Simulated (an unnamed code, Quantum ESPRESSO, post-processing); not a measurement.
Computed results, one entry a study.

**C2 chain between two Pd chains: ballistic transmission**

The cell holds 16 atoms: 14 Pd and 2 C. Cell: a = 7.500 Å, b = 7.500 Å, c = 37.447 Å, α = 90.0°, β = 90.0°, γ = 90.0°. Regions: left lead, 7 atoms (7 Pd); channel, 2 atoms (2 C); right lead, 7 atoms (7 Pd). Vacuum lies along a and b. The structure is stacked along c, and the current runs across the ab planes.

```yaml
method: plane-wave DFT, PBEsol, GBRV ultrasoft pseudopotentials (and 3 further levels or steps)
program: Quantum ESPRESSO 7.5, the unnamed code and post-processing
settings_of_one_run: cutoff 34 Ry, smearing, Marzari-Vanderbilt smearing, smearing width 0.01 Ry, SCF threshold 1.00e-7 Ry, gbrv-pbesol-1.5 potentials, 1×1×3 k-mesh, mpi ranks 4, pools 1, omp threads 1
notes: The program’s warnings: large negative density. The geometry is as built, not relaxed, and the leads are short. The chain ran without spin polarisation; chains of d metals can be magnetic.
conductance_from_t_at_the_fermi_level_a_cell: 2.91 G₀
lead_channels_per_spin: 4.00
the_same_conductance_by_dft: 2.82 G₀
```

The junction conducts 2.91 G₀ a cell at the Fermi level (PBEsol, GBRV ultrasoft). At the Fermi level the junction passes 73 % of what the leads offer.

Measured cost of this study's runs, whether or not they are used above (PBEsol, Pd7C, 16 atoms), on shared hosts:

| program | run | k-mesh | cutoff | hardware | runs | wall time |
| --- | --- | --- | --- | --- | --- | --- |
| unnamed code | SCF and transmission | 1×1×4 | 420 eV | 4 threads of Arm Neoverse V2 | 1 | 86 s |

Each time is that of one step. Some steps read the files of earlier runs, which need not all be listed here.

[Logs are printed without paths, hosts, clocks, repeated set-up lines and the standing remarks that a program may print on its own settings, such as how far it seeks lower states.]

[Hosts, paths, dates, database ids (printed as entryN), source tags and the programs' standing remarks are cut or masked in the printed files.]

[Maps of the electrostatic potential energy from the unnamed code leave out the sawtooth potential of an applied field or a dipole correction, so their vacuum need not be flat; planar profiles and work functions include it.]
